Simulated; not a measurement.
**Quasiparticle gap of SnS2/SnS2 (1T bilayer)**

Aim: the quasiparticle gap of SnS2/SnS2 (1T bilayer), starting from LDA.

Calculated with an electronic-structure code; LDA, then G0W0 on it, plane waves, PAW.

### Step 1. The starting structure

The cell holds 6 atoms: 2 Sn and 4 S. Its edges and angles: a = 3.627 Å, b = 3.627 Å, c = 40.500 Å, α = 90.0°, β = 90.0°, γ = 120.0°. Regions: layer 1 (SnS2), 3 atoms (1 Sn and 2 S); layer 2 (SnS2), 3 atoms (1 Sn and 2 S). Vacuum lies along c.

The structure was relaxed with LDA. The runs that relaxed it are not among those shown. The Coulomb interaction is cut off across the vacuum.

The logs state that the PAW files were generated under PBE.

### Step 2. The LDA band structure

Levels along a band path and on the mesh show where this functional puts the band edges.

This step: DFT, LDA, plane waves, PAW; PAW set soft_1.

input.yaml reads:

```yaml
crystal:
  lattice:
    - [3.6265353099, 0.0, 0.0]
    - [-1.813267655, 3.1406717061, 0.0]
    - [0.0, 0.0, 40.5]
  atoms:
    - { symbol: Sn, position: [0.0, 0.0, 0.4294629998] }
    - { symbol: S, position: [0.3333333333, 0.6666666667, 0.4657280877] }
    - { symbol: S, position: [0.6666666667, 0.3333333333, 0.393378664] }
    - { symbol: Sn, position: [0.6666666667, 0.3333333333, 0.5704848011] }
    - { symbol: S, position: [0.3333333333, 0.6666666667, 0.606621336] }
    - { symbol: S, position: [0.0, 0.0, 0.5342433797] }
  periodic: [true, true, false]
kpoints:
  mp_grid: { grid: [6, 6, 1] }
  band_path:
    path:
      - [0, 0, 0]
      - [0.5, 0, 0]
      - [0.3333333333333, 0.3333333333333, 0]
      - [0, 0, 0]
    npoints: 10
hamiltonian:
  xc: lda
  pseudopotentials: { kind: paw, paw: { folder: soft_1 }, xc_functional: pbe }
scf:
  occupations: { method: fermi_dirac, width: 0.02 }
  n_extra_bands: 6
output:
  eigenvalues: true
  write_density: true
  write_potential: true
  elf: true
  volumetric_format: npy
```

Launch:

```console
$ dft run input.yaml --threads 4 --pin off --max-ram 17510MiB --backend cpu --events-out ev --progress --plain --runs-dir out
```

Numbers of over 12 decimals in the logs are rounded to 6 here.

The log of the run:

```text
scf.n_extra_bands = 6 over 26 filled bands (N_el = 52.0): the run solves 32 bands
Engine: dft, aarch64-unknown-linux-gnu
Pseudopotentials: kind: paw
Pseudopotential: Sn, paw, valence charge 14, recommended cutoff 420 eV (normal), soft_1/Sn.paw
Pseudopotential: S, paw, valence charge 6, recommended cutoff 420 eV (normal), soft_1/S.paw
Functional definition: SPW92
  exchange = slater_x
  correlation = pw_c
Crystal: 6 atoms, lattice volume = 461.285 Å³
Basis set: ecut = 420 eV, 8871 PW (Γ)
Bands: 32, of which v1, the nominal top of the filled ones, is band 26 counted from 1 (25 counted from 0)
Symmetry: 6 space group operations
Space group: P3m1 (ITA 156), of the structure as read, at distance tolerance 7.7e-5 Å
k-points: 7 of 36 (time reversal used)
Non-local potential: Sn, projectors of the file, l = 0: 2, l = 1: 2, l = 2: 2, l = 3: 1
Non-local potential: S, projectors of the file, l = 0: 2, l = 1: 2, l = 2: 1
PAW form: soft (Blöchl's): semilocal exchange-correlation on the pseudo side does not see the compensation charge
PAW frozen core: Sn, regenerated for the run's functional, and the local potential with it (the file was generated under x = pbe(κ = 0.804, μ = 0.219515), c = pbe(β = 0.066725))
PAW frozen core: S, regenerated for the run's functional, and the local potential with it (the file was generated under x = pbe(κ = 0.804, μ = 0.219515), c = pbe(β = 0.066725))
PAW one-centre angular grid: Sn, 590 points (default); XC on 64 Gauss nodes
PAW one-centre angular grid: S, 110 points (default); XC on 64 Gauss nodes
Initial density: superposition of atomic densities (neutral atoms: chi_scale 0, normalization atom)
Initial wavefunctions: pseudopotential atomic-orbital guess
Functional: x = slater, c = lda
SCF iter   1: F=—  HF=-15240.587498 eV  |F-HF|=—  |Δ(HF+E_count)|=         —  Δρ=2.06e-2  dr2=2.97e0  ethr=3.10e-3  ⟨swp⟩=19.6  Hψ=1934  notcnv=0
preconditioner: auto → Resta (q_TF=auto, 1.896 Å⁻¹)  ε∞=1.7  [insulator: Δε(μ)=1.799 eV  Ē_g=15.139 eV  σ=0.020 eV  W_gap=1.00  n_scr=24 (ndim 8)  ℏωp=12.5 eV  f_vac=0.694  D(μ)=0.00/eV (n_scr^D=0)  ε∞_Penn≈1.7  vacuum switching on, ρ_ref=1.7e-2 e/Å³]
SCF iter   2: F=—  HF=-15239.645851 eV  |F-HF|=—  |Δ(HF+E_count)|=   9.42e-1  Δρ=8.14e-3  dr2=2.61e-1  ethr=3.10e-3  ⟨swp⟩=4.9  Hψ=608  notcnv=0  defer=12
SCF iter   3: F=—  HF=-15239.593900 eV  |F-HF|=—  |Δ(HF+E_count)|=   5.20e-2  Δρ=3.83e-3  dr2=6.14e-2  ethr=5.02e-4  ⟨swp⟩=3.9  Hψ=434  notcnv=0  defer=12
SCF iter   4: F=—  HF=-15239.596717 eV  |F-HF|=—  |Δ(HF+E_count)|=   2.82e-3  Δρ=1.91e-3  dr2=1.12e-1  ethr=1.18e-4  ⟨swp⟩=4.7  Hψ=490  notcnv=0  defer=12
SCF iter   5: F=—  HF=-15239.584923 eV  |F-HF|=—  |Δ(HF+E_count)|=   1.18e-2  Δρ=8.27e-4  dr2=9.65e-3  ethr=1.18e-4  ⟨swp⟩=4.0  Hψ=350  notcnv=0  defer=12
SCF iter   6: F=—  HF=-15239.583974 eV  |F-HF|=—  |Δ(HF+E_count)|=   9.49e-4  Δρ=2.07e-4  dr2=6.25e-4  ethr=1.86e-5  ⟨swp⟩=2.9  Hψ=347  notcnv=0  defer=12
SCF iter   7: F=—  HF=-15239.584013 eV  |F-HF|=—  |Δ(HF+E_count)|=   3.81e-5  Δρ=1.09e-4  dr2=2.95e-4  ethr=1.20e-6  ⟨swp⟩=3.3  Hψ=446  notcnv=0  defer=12
SCF iter   8: F=—  HF=-15239.583983 eV  |F-HF|=—  |Δ(HF+E_count)|=   2.91e-5  Δρ=4.65e-5  dr2=7.83e-6  ethr=5.68e-7  ⟨swp⟩=2.4  Hψ=263  notcnv=0  defer=12
SCF iter   9: F=—  HF=-15239.584084 eV  |F-HF|=—  |Δ(HF+E_count)|=   1.01e-4  Δρ=1.28e-5  dr2=6.18e-7  ethr=1.51e-8  ⟨swp⟩=3.1  Hψ=515  notcnv=0  defer=12
SCF iter  10: F=-15239.584084 eV  HF=-15239.584084 eV  |F-HF|=2.86e-8  |Δ(HF+E_count)|=   2.77e-8  Δρ=3.99e-6  dr2=7.46e-8  ethr=1.92e-10  ⟨swp⟩=18.3  Hψ=1202  notcnv=0
SCF 1 converged in 10 iterations: F = -15239.584084 eV  dr2 = 7.46e-8
  greatest PAW one-centre occupation: 0.995 electrons in one spin orbital (limit 2), on the Sn atom at site 0 (counted from 0), in its partial waves of l = 2
NSCF: frozen V_eff on 31 k-points
WARN: The output density's exchange-correlation potential varies sharply where the density is thin. Do not read a vacuum level from v_tot or v_xc, or from such a field of the output density. On a cell that repeats whose density bears no net charge and no dipole along the vacuum's axis use v_es (v_loc + v_h of the components); under efield.dipole_correction with no amplitude use v_es + v_field, which holds any externa [...]
SCF converged after 10 iterations
Free energy (F): -15239.584084 eV
Harris-Foulkes:  -15239.584084 eV  (|F-HF|=2.86e-8)
Internal energy: -15239.584084 eV  (E = F + TS)
E sigma→0 (E₀):  -15239.584084 eV
Fermi energy:    -6.173649 eV
--- Per-component energies (eV) ---
  E_band       = -928.075656
  E_kinetic    = 764.208958
  E_local      = -144861.002497  (includes V_loc(G=0)·N_el)
  E_nonlocal   = 442.664891
  E_hartree    = 71958.718106
  E_xc         = -601.523623
  E_vxc        = -492.806386  (∫ρ·V_xc dr)
  E_paw        = -10763.026950  (= ΣΔE_a)
  E_vpaw       = -698.586633  (= ΣTr[D̂ρ^β])
  E_aug_tail   = 0.000561  (compensation charges beyond the density's cutoff)
  E_ewald      = 67818.913898
  E_core_change = 1.462573  (= ΣΔE_core)
  E_smearing   = -0.000000  (= −TS)
  E_closure    = 0.000000  (closes the sum)
  Σ components = -15239.584084   (vs F -15239.584084, Δ=0.00e0)
--- Band table (eV; the first three rows and the last of 7) ---
  k-point 0: bands = [... 22 lower, -7.0510, -7.0510, -6.9491, -6.9491, -4.6884, -3.9629, -3.2589, -3.1581, ... 2 higher]
  k-point 1: bands = [... 22 lower, -7.8767, -7.0386, -6.9977, -6.8388, -3.9907, -3.8813, -2.3629, -2.1823, ... 2 higher]
  k-point 2: bands = [... 22 lower, -7.7041, -7.2014, -7.1576, -6.9740, -5.0190, -4.7653, -2.1785, -1.9806, ... 2 higher]
  k-point 6: bands = [... 22 lower, -7.9692, -7.6668, -7.6448, -7.2767, -4.2838, -4.2046, -1.2129, -0.9306, ... 2 higher]
```

Elapsed: 10 s, on 4 threads of Arm Neoverse V1, shared host; peak memory 0.76 GiB.

This step gave:

| Quantity | Value |
| --- | --- |
| filled bands | 26 |
| gap | 1.311 eV |
| valence top at | k = (0.150, 0.000, 0.000) |
| conduction bottom at | M |
| least direct gap | 1.542 eV |
| cell height | 40.5 Å |
| thickness between outer atoms | 8.636 Å |
| ionisation potential (top face) | 6.851 eV |
| electron affinity (top face) | 5.540 eV |

Over mesh and path the gap is 1.311 eV, from k = (0.150, 0.000, 0.000) to k = (0.500, 0.000, 0.000). The least direct gap found is 1.542 eV, at k = (0.500, 0.000, 0.000). The program's warnings for this run: xc potential rough in thin density.

Electronic bands along the path, in eV, zero at the top of the highest nominally filled band:

```csv
point,band 23,band 24,band 25,band 26,band 27,band 28,band 29,band 30
Γ,-0.21,-0.21,-0.11,-0.11,2.15,2.87,3.58,3.68
halfway,-1.01,-0.25,-0.22,-0.05,2.35,2.59,4.69,4.95
M,-0.82,-0.48,-0.48,-0.23,1.31,1.58,4.45,4.59
halfway,-1.10,-0.88,-0.60,-0.37,2.19,2.31,5.46,5.63
K,-1.13,-0.83,-0.81,-0.44,2.55,2.63,5.62,5.91
halfway,-1.10,-0.92,-0.55,-0.03,2.72,2.93,5.38,5.40
Γ,-0.21,-0.21,-0.11,-0.11,2.15,2.87,3.58,3.68
```

Electrostatic potential energy in the ca plane at fractional y = 0.000, with atoms of Sn and S within 0.2 Å of it. With pseudopotentials it is smooth inside the atoms' cores, unlike the true potential.

Ten even steps from '0' (-38 eV) to '9' (0 eV), each cell a mean:
```
99999999999999999999861485058999972000488999
99999999999999999999874111378999986224788889
99999999999999999999887656788999998878877788
99999999999999999998888888888899999998766677
99999999999999999998788888887899999998765677
99999999999999999998888777888899999988776788
99999999999999999999886323688999998656888888
99999999999999999999872142168999984001688899
99999999999999999999860698158999971000389999
```
Columns run along c (16.0 Å, from fractional 0.21 to 0.61 of the cell; values clipped at the 3rd and 97th percentile), rows up along a (3.6 Å). Atoms in or near the plane, at fractional coordinates: Sn at (0.43, 0.00), S at (0.53, 0.00).

ELF in the ca plane at fractional y = 0.000, with atoms of Sn and S within 0.2 Å of it. It is the smooth field of the valence electrons, not physical close to the nuclei.

Ten even steps from '0' (0.00) to '9' (0.90), each cell a mean:
```
00000000000000000000122000221000599426862000
00000000000000000012332212233210289989842112
00000000000000001356664222456541036777532245
00000000000000013678875312578873001233222368
00000000000000014678875212578874000112222368
00000000000000013567775322467752013555322357
00000000000000001234443222344420158988632234
00000000000000000001222101222100499768852001
00000000000000000000122000121001699304862000
```
Columns run along c (16.0 Å, from fractional 0.21 to 0.61 of the cell), rows up along a (3.6 Å). Atoms in or near the plane, at fractional coordinates: Sn at (0.43, 0.00), S at (0.53, 0.00).

### Step 3. One-shot GW

G0W0 replaces the xc potential by a self-energy built once from the orbitals of the start. Levels are corrected in the window of bands that the input names, at points of the mesh.

This step: G0W0 on LDA, plane waves, PAW; PAW set soft_1.

input.yaml, the sections that differ from step 2:

```yaml
kpoints:
  mp_grid: { grid: [6, 6, 1] }
scf:
  occupations: { method: fixed }
  convergence: { dr2_threshold: 1.0e-10 }
gw:
  n_empty_bands: 680
  ecut_chi: 75.0
  qp_bands: [v2, c2]
  qp_kpoints: band_edges
  screening: { model: contour_deformation }
# crystal, hamiltonian: as in step 2
# output: removed
```

The log of the run:

```text
[...]
Crystal: 6 atoms, lattice volume = 461.285 Å³
Basis set: ecut = 420 eV, 8871 PW (Γ)
Bands: 32, of which v1, the nominal top of the filled ones, is band 26 counted from 1 (25 counted from 0)
Symmetry: 6 space group operations
[...]
k-points: 7 of 36 (time reversal used)
[...]
SCF iter   1: F=—  HF=-15240.586813 eV  |F-HF|=—  |Δ(HF+E_count)|=         —  Δρ=2.06e-2  dr2=2.97e0  ethr=3.10e-3  ⟨swp⟩=8.0  Hψ=1258  notcnv=0  defer=28
[...]
SCF iter  13: F=-15239.584084 eV  HF=-15239.584084 eV  |F-HF|=1.06e-10  |Δ(HF+E_count)|=  2.36e-10  Δρ=1.22e-7  dr2=7.60e-11  ethr=1.00e-12  ⟨swp⟩=22.4  Hψ=1942  notcnv=0
SCF 1 converged in 13 iterations: F = -15239.584084 eV  dr2 = 7.60e-11
[...]
NSCF: frozen V_eff on 7 k-points
G₀W₀ screening: q 1/7
[... further progress lines ...]
SCF converged after 13 iterations
Free energy (F): -15239.584084 eV
[...]
Internal energy: -15239.584084 eV  (E = F + TS)
E sigma→0 (E₀):  -15239.584084 eV
Fermi energy:    -6.838809 eV
[...]
--- Band table (eV; the first three rows and the last of 7) ---
  k-point 0: bands = [... 22 lower, -7.0510, -7.0510, -6.9491, -6.9491, -4.6884, -3.9630, -3.2589, -3.1581, ... 2 higher]
  k-point 1: bands = [... 22 lower, -7.8767, -7.0387, -6.9977, -6.8388, -3.9907, -3.8813, -2.3629, -2.1824, ... 2 higher]
  k-point 2: bands = [... 22 lower, -7.7041, -7.2014, -7.1576, -6.9740, -5.0190, -4.7653, -2.1785, -1.9806, ... 2 higher]
  k-point 6: bands = [... 22 lower, -7.9692, -7.6668, -7.6448, -7.2767, -4.2839, -4.2046, -1.2129, -0.9305, ... 2 higher]
--- G₀W₀: contour deformation, 6 samples at zero and on the imaginary axis and 2 off it, 36 q-points, 680 empty bands' worth ---
  eigenvalues of the whole cell's RPA ε∞ on this k-mesh (on a slab, of 1 + 4πα/V) = 1.2351, 3.3353, 3.3353; static W/v taken at q = 0 is 0.464096
  gw.qp_kpoints: band_edges: 7 of 7 stored k-points solved, in 1 pass; an edge of the gap read off the rows below is read off those points alone
    ik  band        ε_KS         Σx   Σc(E_QP)       V_xc       Z   E_QP_lin       E_QP  E_QP is
     0    25     -6.9491   -18.3949     1.8242   -16.2567  0.7323    -7.2655    -7.2632  root
     0    26     -6.9491   -18.3949     1.8242   -16.2567  0.7323    -7.2655    -7.2632  root
     0    27     -4.6884   -11.7284    -3.2552   -15.8546  0.7734    -3.8043    -3.8175  root
     0    28     -3.9630   -11.9571    -3.4356   -16.3000  0.7619    -3.0365    -3.0556  root
     1    25     -6.9977   -18.2579     1.8887   -16.0415  0.7300    -7.3280    -7.3255  root
     1    26     -6.8388   -18.3495     1.8218   -16.2126  0.7332    -7.1561    -7.1539  root
     1    27     -3.9907   -11.6807    -3.5452   -16.1396  0.7531    -3.0566    -3.0770  root
     1    28     -3.8813   -11.8052    -3.5760   -16.2971  0.7500    -2.9443    -2.9654  root
     2    25     -7.1576   -17.9810     2.1564   -15.4267  0.7273    -7.5596    -7.5554  root
     2    26     -6.9740   -18.3059     1.8862   -16.0849  0.7311    -7.3113    -7.3088  root
     2    27     -5.0190   -10.7996    -3.2555   -14.8902  0.7639    -4.1706    -4.1838  root
     2    28     -4.7653   -10.6801    -3.3828   -14.9099  0.7621    -3.9032    -3.9184  root
     3    25     -7.3186   -18.1386     2.0337   -15.7428  0.7244    -7.6844    -7.6808  root
     3    26     -7.0684   -18.3010     1.9260   -16.0303  0.7297    -7.4159    -7.4131  root
     3    27     -5.5263   -10.7470    -3.0447   -14.5767  0.7664    -4.7314    -4.7415  root
     3    28     -5.2540   -10.8260    -3.1687   -14.8039  0.7647    -4.4332    -4.4450  root
     4    25     -7.3860   -17.8086     2.1779   -15.2266  0.7245    -7.7948    -7.7901  root
     4    26     -6.8693   -18.2343     2.0462   -15.8155  0.7307    -7.2452    -7.2420  root
     4    27     -4.1173   -11.7641    -3.4941   -16.1645  0.7483    -3.1897    -3.2111  root
     4    28     -3.9046   -11.8064    -3.6163   -16.3381  0.7435    -2.9643    -2.9891  root
     5    25     -7.3454   -17.8750     2.1819   -15.2886  0.7229    -7.7546    -7.7499  root
     5    26     -7.1452   -18.0665     2.1133   -15.5645  0.7267    -7.5378    -7.5339  root
     5    27     -4.5683   -11.3760    -3.3036   -15.5365  0.7542    -3.6952    -3.7115  root
     5    28     -4.3949   -11.4135    -3.4131   -15.7021  0.7507    -3.5010    -3.5195  root
     6    25     -7.6448   -17.6920     2.3022   -14.9591  0.7148    -8.0825    -8.0755  root
     6    26     -7.2767   -17.9816     2.1549   -15.4291  0.7241    -7.6787    -7.6743  root
     6    27     -4.2839   -11.0931    -3.4704   -15.4416  0.7508    -3.3870    -3.4058  root
     6    28     -4.2046   -11.3174    -3.5233   -15.7259  0.7479    -3.2961    -3.3194  root
```

The job ended after 20 min (4 threads; peak memory 9 GiB).

Numbers from this step:

* bands summed: 706
* plane waves in the screening matrix: 723
* q-points in the mesh: 36
* G0W0 gap over the corrected points: 2.412 eV
* k of the valence top: 0, 0.1667, 0
* k of the conduction bottom: 0, -0.5, 0
* starting gap on the mesh: 1.312 eV
* Z at the valence top: 0.7332
* Z at the conduction bottom: 0.7664
* least direct G0W0 gap over the corrected points: 2.672 eV

Over all 7 irreducible mesh points the G0W0 gap is 2.412 eV, from k = (0.000, 0.167, 0.000) to k = (0.000, -0.500, 0.000). The LDA gap of this run on the mesh is 1.312 eV. The two states that bound the G0W0 gap lie that far apart at the start, so the correction of the gap is 2.412 − 1.312 = +1.100 eV.

Labels follow the order of the start: v1 is the top filled band, c1 the lowest empty one; levels that stay degenerate share a row, the window can cut a multiplet, doubted levels are not marked in this list, bands outside the window were not corrected, and the list may be a part of the corrected levels. Levels before and after the correction, in eV, zero at the valence-band top of each column:

```
           conduction bottom  valence top
Kohn-Sham               1.31         0.00
     G0W0               2.41         0.00
```

```
                    level  occupation  energy (eV)
Kohn-Sham  (0 0.167 0) v2           2       -0.159
Kohn-Sham  (0 0.167 0) v1           2        0.000
Kohn-Sham  (0 0.167 0) c1           0        2.848
Kohn-Sham  (0 0.167 0) c2           0        2.958
Kohn-Sham   (0 -0.5 0) v2           2       -0.480
Kohn-Sham   (0 -0.5 0) v1           2       -0.230
Kohn-Sham   (0 -0.5 0) c1           0        1.312
Kohn-Sham   (0 -0.5 0) c2           0        1.585
     G0W0  (0 0.167 0) v2           2       -0.172
     G0W0  (0 0.167 0) v1           2        0.000
     G0W0  (0 0.167 0) c1           0        4.077
     G0W0  (0 0.167 0) c2           0        4.189
     G0W0   (0 -0.5 0) v2           2       -0.527
     G0W0   (0 -0.5 0) v1           2       -0.259
     G0W0   (0 -0.5 0) c1           0        2.412
     G0W0   (0 -0.5 0) c2           0        2.709
```

The parts of the quasiparticle energy for the two states that bound the G0W0 gap, in eV on the run's own scale (QP = start + Σx + Σc − Vxc, with Σc at the quasiparticle energy):

```
             edge                       k  band   start       Σx      Σc      Vxc      Z      QP
      valence top   (0.000, 0.167, 0.000)    26  −6.839  −18.349   1.822  −16.213  0.733  −7.154
conduction bottom  (0.000, -0.500, 0.000)    27  −5.526  −10.747  −3.045  −14.577  0.766  −4.742
```

(Continued in part 2 of 2.)

[Paths, hosts, dates, memory and timing lines, banners, echoed tables and standing remarks are left out of the program output.]

[Logs are printed without paths, hosts, clocks, repeated set-up lines and the standing remarks that a program may print on its own settings, such as how far it seeks lower states.]

[Runs of the session that timed out or met a known fault of the program may be left out.]

[Cells called generated may have been cut or substituted from an entry of the Crystallography Open Database or the Materials Project.]

[Hosts, paths, dates, database ids (printed as entryN), source tags and the programs' standing remarks are cut or masked in the printed files.]
